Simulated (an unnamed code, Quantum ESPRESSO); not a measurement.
# STM maps of antimonene, 1 layer, part 3 of 4

What would a tunnelling microscope show on antimonene, 1 layer at either bias?

Quantum ESPRESSO 7.5; plane-wave DFT, LDA, GBRV ultrasoft pseudopotentials; geometry and cross-check by the unnamed code with PAW datasets.

So far. Step 4 (Potential by pp.x): The vacuum is flat to 0.1 meV/Å, so its level is well defined. Inside the slab the curve depends on the local part of the pseudopotentials; only the vacuum level has a meaning of its own.

## 7. States from 0 to 1 eV

File ildos1.in:

```
&inputpp
  prefix = 'nscf'
  outdir = './out'
  filplot = 'ildos1.dat'
  plot_num = 10
  emin = -1.2054
  emax = -0.2054
/
```

Started as:

```sh
$ OMP_NUM_THREADS=1 mpirun -n 2 pp.x -in ildos1.in > ildos1.out
```

Hardware: 2 MPI ranks of Arm Neoverse V2, shared host.

Numbers from this step:

| Quantity | Value |
| --- | --- |
| corrugation, 0 to 1 eV, current set at 2.5 Å | 0.2659 Å |
| corrugation, 0 to 1 eV, current set at 3.5 Å | 0.1093 Å |
| decay constant κ of the states from 0 to 1 eV (the density falls as exp(−2κz)) | 1.005 Å⁻¹ |

Window 0 to 1 eV. Table of planar mean of the window's density by height over the top atom:

| height over the top atom (Å) | planar mean of the window's density (e/Å³) |
| --- | --- |
| 1.50 | 0.00244 |
| 1.70 | 0.00185 |
| 1.90 | 0.00136 |
| 2.10 | 9.8e-4 |
| 2.30 | 6.9e-4 |
| 2.50 | 4.8e-4 |
| 2.70 | 3.3e-4 |
| 2.90 | 2.3e-4 |
| 3.10 | 1.5e-4 |
| 3.30 | 1.0e-4 |
| 3.50 | 6.8e-5 |
| 3.70 | 4.5e-5 |
| 3.90 | 2.9e-5 |
| 4.10 | 1.9e-5 |
| 4.30 | 1.3e-5 |
| 4.50 | 8.2e-6 |
| 4.70 | 5.4e-6 |
| 4.90 | 3.5e-6 |

Density over a1 and a2. Window 0 to 1 eV about the Fermi level; constant height, 2.5 Å over the top atom.

Values in units of 1e-4 e/Å³, 12 rows by 16 columns, each cell a mean:
```
5.2 5.2 5.2 5.2 5.1 5.1 5.0 4.9 5.0 5.0 5.1 5.1 5.2 5.2 5.2 5.2
5.2 5.2 5.3 5.3 5.3 5.3 5.3 5.3 5.3 5.3 5.3 5.3 5.2 5.2 5.1 5.1
5.1 5.2 5.3 5.4 5.5 5.5 5.5 5.5 5.5 5.4 5.3 5.2 5.1 5.0 5.0 5.0
5.0 5.2 5.3 5.4 5.5 5.6 5.5 5.5 5.4 5.2 5.1 4.9 4.7 4.7 4.7 4.8
4.8 5.1 5.3 5.4 5.5 5.5 5.5 5.3 5.1 4.9 4.7 4.5 4.3 4.3 4.4 4.6
4.8 5.1 5.3 5.4 5.5 5.4 5.3 5.0 4.7 4.4 4.2 4.0 4.0 4.1 4.2 4.5
4.8 5.1 5.3 5.4 5.4 5.2 5.0 4.6 4.3 4.0 3.8 3.7 3.8 3.9 4.1 4.5
4.9 5.2 5.3 5.3 5.2 5.0 4.6 4.3 4.0 3.7 3.6 3.6 3.7 3.9 4.2 4.6
5.0 5.2 5.3 5.2 5.0 4.7 4.4 4.1 3.8 3.7 3.6 3.7 3.9 4.1 4.4 4.8
5.1 5.2 5.2 5.1 4.9 4.6 4.3 4.1 3.9 3.8 3.8 4.0 4.2 4.4 4.7 5.0
5.2 5.2 5.1 5.0 4.8 4.6 4.4 4.2 4.1 4.1 4.2 4.4 4.6 4.8 5.0 5.1
5.2 5.2 5.1 5.1 4.9 4.8 4.7 4.6 4.5 4.6 4.7 4.8 4.9 5.1 5.1 5.2
```
Columns: a1 from 0 to 0.972; rows upwards: a2 from 0 to 0.972.

Tip height over the top atom over a1 and a2. Window 0 to 1 eV about the Fermi level; constant current, set by the mean density at 2.5 Å.

Ten even steps from '_' (2.31 Å) to '@' (2.57 Å), each cell a mean:
```
%%%%%%%%%%%%%%%%%%%%%%%%######################%%%%%%%%%%%%%%%%%%%%%%%%%%
%%%%%%%%%%%%%%%%%%%%%%%%%%%%%%%%%%%%%%%%%%%%%%%%%%%%%%%%%%%%%%%%%%%%%%%%
%%%%%%%%@@@@@@@@@@@@@@@@@@%%%%%%%%%%%%%%@@@@@@@@@@@@@@@@%%%%%%%%%%%%%%%%
%%%%%%%%@@@@@@@@@@@@@@@@@@@@@@@@@@@@@@@@@@@@@@@@@@@@%%%%%%%%%%%%%%%%%%%%
%%%%%%%%@@@@@@@@@@@@@@@@@@@@@@@@@@@@@@@@@@@@@@@@@@%%%%%%%%%%%%########%%
##%%%%%%@@@@@@@@@@@@@@@@@@@@@@@@@@@@@@@@@@@@@@%%%%%%%%##################
####%%%%%%@@@@@@@@@@@@@@@@@@@@@@@@@@@@@@@@%%%%%%######**************####
####%%%%%%@@@@@@@@@@@@@@@@@@@@@@@@@@@@%%%%%%####******++++++++++++******
**####%%%%@@@@@@@@@@@@@@@@@@@@@@@@%%%%%%####****++++++==========++++++**
**####%%%%@@@@@@@@@@@@@@@@@@@@@@%%%%####****++++====----------====++++**
**####%%%%@@@@@@@@@@@@@@@@@@%%%%####****++====----::::::::::----====++++
**####%%%%@@@@@@@@@@@@@@@@%%%%####**++====--::::..........::::----==++++
**##%%%%%%@@@@@@@@@@@@%%%%%%##****++==----::....________....::----==++**
####%%%%@@@@@@@@@@@@%%%%####****++==--::::..____________....::--====++**
##%%%%%%@@@@@@@@@@%%%%####****++==--::::..______________..::----==++****
##%%%%%%@@@@@@%%%%%%####****++==----::....__________....::::--==++****##
%%%%%%%%@@%%%%%%%%####****++====--::::....______......::----==++****####
%%%%%%%%%%%%%%%%%%####****++====----::::........::::----====++****####%%
%%%%%%%%%%%%%%%%######****++++====------::::::------====++++****####%%%%
%%%%%%%%%%%%%%%%######****++++++==================++++******######%%%%%%
%%%%%%%%%%%%%%%%########******++++++++++++++++++******########%%%%%%%%%%
%%%%%%%%%%%%%%%%%%%%########********************########%%%%%%%%%%%%%%%%
```
Columns: a1 from 0 to 0.972; rows upwards: a2 from 0 to 0.972.

Density over a1 and a2. Window 0 to 1 eV about the Fermi level; constant height, 3.5 Å over the top atom.

Ten even steps from '_' (5.84 × 1e-5 e/Å³) to '@' (7.25 × 1e-5 e/Å³), each cell a mean:
```
@@@@@@@@@@@@%%%%%%%%######********************######%%%%%%@@@@@@@@@@@@@@
@@@@@@@@@@@@%%%%%%%%%%########################%%%%%%%%%%@@@@@@@@@@@@@@@@
@@@@@@@@@@@@%%%%%%%%%%%%%%############%%%%%%%%%%%%%%@@@@@@@@@@@@@@@@@@@@
%%%%%%%%%%%%%%%%%%%%%%%%%%%%%%%%%%%%%%%%%%%%%%%%%%%%%%%%%%%%%%%%%%%%%%%%
%%%%%%%%%%%%%%%%%%%%%%%%%%%%%%%%%%%%%%%%%%%%%%%%%%%%%%%%%%%%%%%%%%%%%%%%
######%%%%%%%%%%%%%%%%@@@@@@@@@@%%%%%%%%%%%%%%%%%%######################
**######%%%%%%%%%%@@@@@@@@@@@@@@%%%%%%%%%%########**********************
****######%%%%%%%%@@@@@@@@@@@@%%%%%%%%######******++++++++++++++++++++**
++****######%%%%%%@@@@@@@@%%%%%%%%######****++++========------========++
++****######%%%%%%%%@@%%%%%%%%######****++====--------::::::--------====
++****####%%%%%%%%%%%%%%%%%%####****++====----::::::......::::::----====
++****####%%%%%%%%%%%%%%%%####**++++==----::::................::::--====
++**####%%%%%%%%%%%%%%%%####**++++==--::::....____________....::::--====
****####%%%%%%%%%%%%%%####**++====--::::..________________....::----==++
**####%%%%%%%%%%%%%%####**++++==--::::..________________....::::--==++**
####%%%%%%@@%%%%%%####****++==----::....______________....::::--==++****
%%%%%%@@@@@@%%%%%%####**++++==--::::....__________......::----==++****##
%%@@@@@@@@@@%%%%%%####**++====--::::................::----==++++**####%%
@@@@@@@@@@@@%%%%%%##****++====----::::::::::::::::----====++****####%%%%
@@@@@@@@@@@@@@%%%%##****++++====------------------====++****####%%%%@@@@
@@@@@@@@@@@@@@%%%%####****++++==================++++****####%%%%@@@@@@@@
@@@@@@@@@@@@%%%%%%####******++++++++++++++++++++****####%%%%%%@@@@@@@@@@
```
Columns: a1 from 0 to 0.972; rows upwards: a2 from 0 to 0.972.

Tip height over the top atom over a1 and a2. Window 0 to 1 eV about the Fermi level; constant current, set by the mean density at 3.5 Å.

Ten even steps from '0' (3.42 Å) to '9' (3.53 Å), each cell a mean:
```
999999988877776666666677788889999999
999999988888777777777788888999999999
999999988888888888888888889999999999
999999888888888888888888888999999999
888888888888888888888888888888888888
788888888999999999988888887777777777
777888888999999998888887776666666667
677788888999999888887776665555555566
667778888999998888776665544444444555
566778888999888877665544333333333445
566778888998888776654433222222233345
567788888888877665443221111111223345
667788888888776654332111000001123345
677888888887766543321100000001223455
778888988877665433211000000011234456
788899988877655432210000000112344567
888999988876654332211000011223455677
899999988776654332211111122344566778
999999988776654433222222334455677889
999999988776655443333333445567788899
999999988776665544444445566677889999
999999988877666555555566677788899999
```
Columns: a1 from 0 to 0.972; rows upwards: a2 from 0 to 0.972.

## 8. States from -0.3 to 0 eV

File ildos2.in:

```
&inputpp
  prefix = 'nscf'
  outdir = './out'
  filplot = 'ildos2.dat'
  plot_num = 10
  emin = -1.5054
  emax = -1.2054
/
```

Started as:

```sh
$ OMP_NUM_THREADS=1 mpirun -n 2 pp.x -in ildos2.in > ildos2.out
```

Window -0.3 to 0 eV. The planar mean of the window's density stays at 0 e/Å³ for height over the top atom from 1.5 to 4.9 Å.

The density is 0 e/Å³ all over the map of a1 and a2.

## 9. States from 0 to 2.2 eV

File ildos3.in:

```
&inputpp
  prefix = 'nscf'
  outdir = './out'
  filplot = 'ildos3.dat'
  plot_num = 10
  emin = -1.2054
  emax = 0.9946
/
```

Started as:

```sh
$ OMP_NUM_THREADS=1 mpirun -n 2 pp.x -in ildos3.in > ildos3.out
```

Hardware: 2 MPI ranks.

Read from the output:

* corrugation, 0 to 2.2 eV, current set at 2.5 Å: 0.2406 Å
* corrugation, 0 to 2.2 eV, current set at 3.5 Å: 0.06723 Å
* decay constant κ of the states from 0 to 2.2 eV (the density falls as exp(−2κz)): 0.9751 Å⁻¹

Window 0 to 2.2 eV. Table of planar mean of the window's density by height over the top atom:

```csv
height over the top atom (Å),planar mean of the window's density (e/Å³)
1.50,0.0165
1.70,0.0122
1.90,0.00877
2.10,0.00622
2.30,0.00436
2.50,0.00303
2.70,0.00208
2.90,0.00142
3.10,9.7e-4
3.30,6.5e-4
3.50,4.4e-4
3.70,3.0e-4
3.90,2.0e-4
4.10,1.3e-4
4.30,9.0e-5
4.50,6.0e-5
4.70,4.1e-5
4.90,2.7e-5
```

Tip height over the top atom over a1 and a2. Window 0 to 2.2 eV about the Fermi level; constant current, set by the mean density at 2.5 Å.

Ten even steps from '0' (2.34 Å) to '9' (2.58 Å), each cell a mean:
```
566666677777777777777777777766666655
666667777888888888888888877776666666
666777888888999999998888887776666666
667778889999999999999998887776666566
677788899999999999999988877766655566
677888999999999999999988777665555566
677889999999999999999887766555555556
677889999999999999988877655544444556
678889999999999999887766544433344556
678889999999999988776654433333334456
678889999999999887765543322222234456
678889999999988776554322111112233456
677888999998887665443211000011234456
677888888888776554322100000011234456
677888888777665443211000000012234556
677777777766654432211000000122344556
667777776665544332211100111223345556
666666666655444332222112222334445566
666666665555444333333333333444555566
666666655555554444444444444555555566
666666666665555555555555555566666666
555666666666666666666666666666666655
```
Columns: a1 from 0 to 0.972; rows upwards: a2 from 0 to 0.972.

## 10. The same in the unnamed code

As a check, the same structure is run in the unnamed code.

Level of this step: plane-wave DFT, PBE, unnamed-code PAW (unnamed code).

File input.yaml:

```yaml
crystal:
  lattice:
    - [4.12, 0.0, 0.0]
    - [-2.06, 3.5680246636, 0.0]
    - [0.0, 0.0, 17.65]
  atoms:
    - { symbol: Sb, position: [0.6666666667, 0.3333333333, 0.4536732917] }
    - { symbol: Sb, position: [0.3333333333, 0.6666666667, 0.5463267083] }
kpoints:
  mp_grid: { grid: [18, 18, 1] }
hamiltonian:
  xc: pbe
scf:
  occupations: { method: fermi_dirac, width: 0.05 }
  convergence: { dr2_threshold: 1.0e-08 }
output:
  band_densities:
    - { e_range: [-1.0, 0.0] }
    - { e_range: [0.0, 1.0] }
    - { e_range: [-0.3, 0.0] }
    - { e_range: [0.0, 2.2] }
  write_potential: true
  write_density: true
  volumetric_format: npy
```

Started as:

```sh
$ dft run input.yaml --threads 2 --pin off --max-ram 4096MiB --backend cpu --events-out ev --progress --plain --runs-dir out
```

Numbers of over 12 decimals in the logs are rounded to 6 here.

The log of the run:

```text
[...]
Crystal: 2 atoms, lattice volume = 259.460 Å³
Basis set: ecut = 420 eV, 5027 PW (Γ)
Bands: 19, of which v1, the nominal top of the filled ones, is band 15 counted from 1 (14 counted from 0)
Symmetry: 12 space group operations
[...]
k-points: 37 of 324
[...]
SCF iter   1: F=—  HF=-12968.822281 eV  |F-HF|=—  |Δ(HF+E_count)|=         —  Δρ=8.31e-4  dr2=3.08e-3  ethr=1.77e-3  ⟨swp⟩=7.6  Hψ=4168  notcnv=0
[...]
SCF iter   7: F=-12968.823334 eV  HF=-12968.823334 eV  |F-HF|=9.08e-10  |Δ(HF+E_count)|=   1.37e-8  Δρ=4.53e-7  dr2=8.33e-10  ethr=3.33e-11  ⟨swp⟩=4.3  Hψ=2943  notcnv=0
SCF 1 converged in 7 iterations: F = -12968.823334 eV  dr2 = 8.33e-10
[...]
NSCF: frozen V_eff on 18 k-points
WARN: The output density's exchange-correlation potential varies sharply where the density is thin. Do not read a vacuum level from v_tot or v_xc, or from such a field of the output density. On a cell that repeats whose density bears no net charge and no dipole along the vacuum's axis use v_es (v_loc + v_h of the components); under efield.dipole_correction with no amplitude use v_es + v_field, which holds any externa [...]
SCF converged after 7 iterations
Free energy (F): -12968.823334 eV
[...]
Internal energy: -12968.823334 eV  (E = F + TS)
E sigma→0 (E₀):  -12968.823334 eV
Entropy (-TS):   -0.000000 eV (-0.000 meV/atom)
Fermi energy:    -0.909910 eV
[...]
--- Band table (eV; the first three rows and the last of 37) ---
  k-point 0: bands = [... 11 lower, -7.8294, -2.1144, -1.5270, -1.5270, 0.0616, 1.2651, 1.2651, 2.8217]
  k-point 1: bands = [... 11 lower, -7.8277, -2.1002, -1.9050, -1.6056, 0.3734, 1.1843, 1.3423, 2.8664]
  k-point 2: bands = [... 11 lower, -7.8291, -2.6025, -2.0633, -1.8078, 0.5542, 1.3185, 1.5311, 2.9942]
  k-point 36: bands = [... 11 lower, -9.9824, -5.0172, -3.3127, -3.3127, -0.0002, 2.0749, 2.0749, 5.1150]
--- Band densities, each state counted as filled ---
  window                                       electrons  max residual (eV)  cut levels
  e_range: [-1, 0]                              0.160494             2.0e-5           0
  e_range: [0, 1]                               0.500000             4.6e-4           0
  e_range: [-0.3, 0]                            0.000000                  -           0
  e_range: [0, 2.2]                             2.919753             4.6e-4           0
```

Run time: 6.4 s. Hardware: 2 threads; peak memory 0.54 GiB; 12 s of CPU time.

Numbers from this step:

| Property | Result |
| --- | --- |
| free energy | -12968.8233 eV |
| Fermi energy | -0.9099 eV |
| corrugation, -1 to 0 eV, current set at 2.5 Å | 0.4842 Å |
| corrugation, -1 to 0 eV, current set at 3.5 Å | 0.1028 Å |
| decay constant κ of the states from -1 to 0 eV (the density falls as exp(−2κz)) | 1.138 Å⁻¹ |
| apparent barrier height (κ/0.512)², -1 to 0 eV | 4.932 eV |
| corrugation, 0 to 1 eV, current set at 2.5 Å | 0.3524 Å |
| corrugation, 0 to 1 eV, current set at 3.5 Å | 0.1659 Å |
| decay constant κ of the states from 0 to 1 eV (the density falls as exp(−2κz)) | 1.013 Å⁻¹ |
| apparent barrier height (κ/0.512)², 0 to 1 eV | 3.909 eV |
| corrugation, 0 to 2.2 eV, current set at 2.5 Å | 0.2677 Å |
| corrugation, 0 to 2.2 eV, current set at 3.5 Å | 0.07751 Å |
| decay constant κ of the states from 0 to 2.2 eV (the density falls as exp(−2κz)) | 0.9414 Å⁻¹ |
| apparent barrier height (κ/0.512)², 0 to 2.2 eV | 3.377 eV |

Tip height over the top atom over a1 and a2. Window -1 to 0 eV about the Fermi level; constant current, set by the mean density at 2.5 Å.

Ten even steps from '0' (2.15 Å) to '9' (2.63 Å), each cell a mean:
```
012345678899999999998876543100
123567889999999999998876543100
245678899999999999998876543111
457789999888888899998876542113
578899998776677889998876432224
788999887654567889998875432345
889999875433467899998765323456
899998764334678999998754334567
999998765456789999987653345678
999998776678899999876543346789
999998888889999998875433456789
999999989999999987654333467889
999999999999998876543233567889
999999999999887765432223466788
888888888887766543222233456677
777888777766554333222233445666
666666665544433333333333334455
455554443333344455555443333334
333333222234456666666544322223
111111123455677888877654332111
000012345567888999887765432110
000123456788999999988766542100
```
Columns: a1 from 0 to 0.967; rows upwards: a2 from 0 to 0.967.

Tip height over the top atom over a1 and a2. Window -1 to 0 eV about the Fermi level; constant current, set by the mean density at 3.5 Å.

Values in Å, 12 rows by 16 columns, each cell a mean:
```
3.447 3.461 3.482 3.503 3.519 3.531 3.537 3.540 3.540 3.536 3.527 3.513 3.494 3.472 3.453 3.443
3.466 3.489 3.510 3.525 3.530 3.529 3.526 3.526 3.529 3.531 3.528 3.516 3.495 3.472 3.454 3.451
3.493 3.515 3.528 3.527 3.516 3.502 3.496 3.504 3.519 3.529 3.528 3.514 3.490 3.467 3.458 3.468
3.516 3.531 3.530 3.515 3.492 3.476 3.480 3.501 3.523 3.533 3.526 3.507 3.482 3.465 3.469 3.491
3.533 3.537 3.527 3.505 3.486 3.483 3.499 3.522 3.536 3.535 3.519 3.495 3.474 3.471 3.488 3.514
3.540 3.539 3.527 3.513 3.506 3.512 3.527 3.539 3.539 3.526 3.503 3.480 3.471 3.481 3.504 3.527
3.537 3.536 3.531 3.527 3.528 3.533 3.537 3.534 3.522 3.501 3.480 3.466 3.470 3.488 3.510 3.529
3.525 3.528 3.528 3.528 3.527 3.525 3.520 3.509 3.492 3.475 3.462 3.460 3.470 3.486 3.504 3.517
3.503 3.507 3.508 3.507 3.502 3.495 3.486 3.477 3.470 3.465 3.463 3.464 3.469 3.476 3.486 3.495
3.477 3.480 3.479 3.476 3.471 3.468 3.469 3.474 3.479 3.482 3.481 3.476 3.471 3.467 3.468 3.472
3.452 3.453 3.453 3.456 3.463 3.475 3.489 3.502 3.511 3.511 3.505 3.492 3.477 3.464 3.456 3.453
3.441 3.445 3.455 3.470 3.487 3.505 3.521 3.531 3.535 3.531 3.521 3.505 3.486 3.468 3.453 3.444
```
Columns: a1 from 0 to 0.967; rows upwards: a2 from 0 to 0.967.

[end of part 3 of 4]

[Logs are printed without paths, hosts, clocks, repeated set-up lines and the standing remarks that a program may print on its own settings, such as how far it seeks lower states.]

[Hosts, paths, dates, database ids (printed as entryN), source tags and the programs' standing remarks are cut or masked in the printed files.]

[Maps of the electrostatic potential energy from the unnamed code leave out the sawtooth potential of an applied field or a dipole correction, so their vacuum need not be flat; planar profiles and work functions include it.]
